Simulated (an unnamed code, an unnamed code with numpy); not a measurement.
# AlN (3C polytype, cell built by hand): Seebeck coefficient, 300 K against p-type doping, fitted and tested on a withheld row

The structure was built from a prototype and need not be the compound's stable phase.

System: AlN (3C polytype, cell built by hand), 1 Al and 1 N in the cell, space group F-43m. Cell as run: a = 3.090, b = 3.090, c = 3.090 Å, angles 60.0, 60.0, 60.0°, 2 atoms. From the study “Band extrema and thermoelectric coefficients of AlN (3C polytype, cell built by hand)”.

Method: DFT r2SCAN, scalar-relativistic, plane waves, PAW; PAW set soft_1 (unnamed code). Settings shared by all rows: cutoff 600 eV. Semilocal functionals usually give gaps that are too small, and light masses that are too light along with them. Without spin–orbit coupling the valence top is threefold; the coupling would split off one band and change the heavy-hole masses. The cell was built by hand with ideal stacking and relaxed free-standing, without a substrate.

Boltzmann transport in rigid bands with a constant relaxation time, without phonon drag. Mean of the diagonal.

Computed values, one withheld:

```tsv
p-type doping (cm⁻³)	Seebeck coefficient, 300 K (μV/K)
1.000e17	?
1.000e18	726.1
3.000e18	631.4
1.000e19	527.8
3.000e19	433.6
1.000e20	331.1
3.000e20	240.1
1.000e21	148.0
```

Fit the rows given and predict the Seebeck coefficient, 300 K at p-type doping = 1.000e17 cm⁻³.

**Law.** For a non-degenerate semiconductor the Seebeck coefficient moves by (k/e) ln 10 = 198 μV/K for each decade of carriers, a straight line in log10 n. Only rows with |S| over 200 μV/K (a picked bound, near the onset of degeneracy) and past any maximum of |S| are used. In symbols, S = c0 + c1 log10 n, with Seebeck coefficient, 300 K in μV/K.

**Fit.** Least squares on 6 rows: the means are 19.2385 for log10 n and 481.683 for the value; the sums about the means are Sxx = 4.34129 and Sxy = -853.056. So c1 = Sxy/Sxx = -196.498 and c0 = 481.683 − c1 × 19.2385 = 4262.01.

```tsv
p-type doping (cm⁻³)	log10 n	computed	fit	computed − fit
1.000e18	18	726.1	725.05	1.05
3.000e18	18.477	631.4	631.32	0.08
1.000e19	19	527.8	528.55	-0.75
3.000e19	19.477	433.6	434.82	-1.22
1.000e20	20	331.1	332.05	-0.95
3.000e20	20.477	240.1	238.32	1.78
```

The slope is -196 μV/K a decade, 99 % of the non-degenerate 198.

**Prediction.** At p-type doping = 1.000e17 cm⁻³, log10 n = 17, so the law predicts 921.54 μV/K. The computed value is 924.5 μV/K, 2.96 above the prediction (0.3 % of it). The row lies beyond the fitted rows, so this is an extrapolation. The miss is 2.7 times the rms residual of the fit, 1.10.

Measured cost of this study's runs, whether or not they are used above (unnamed code, r2SCAN, AlN, 2 atoms, k-mesh 8×8×8, cutoff 600 eV), all on 4 threads of Intel Xeon Platinum 8488C (Sapphire Rapids), shared host:

| run | dense mesh | runs | wall time |
| --- | --- | --- | --- |
| SCF | – | 1 | 0.68 s |
| cell relaxation | – | 2 | 1.1 to 2.9 s each |
| SCF, dense-mesh levels and bands, from a saved state | 18×18×18 | 1 | 1.8 s |
| SCF and states at listed k-points, from a saved state | – | 1 | 1.4 s |

Each time is that of one step. Some steps read the files of earlier runs, which need not all be listed here.

[Launcher and loader lines and one remark on files are left out of these logs.]

[Logs are printed without paths, hosts, clocks, repeated set-up lines and the standing remarks that a program may print on its own settings, such as how far it seeks lower states.]

[Hosts, paths, dates, database ids (printed as entryN), source tags and the programs' standing remarks are cut or masked in the printed files.]
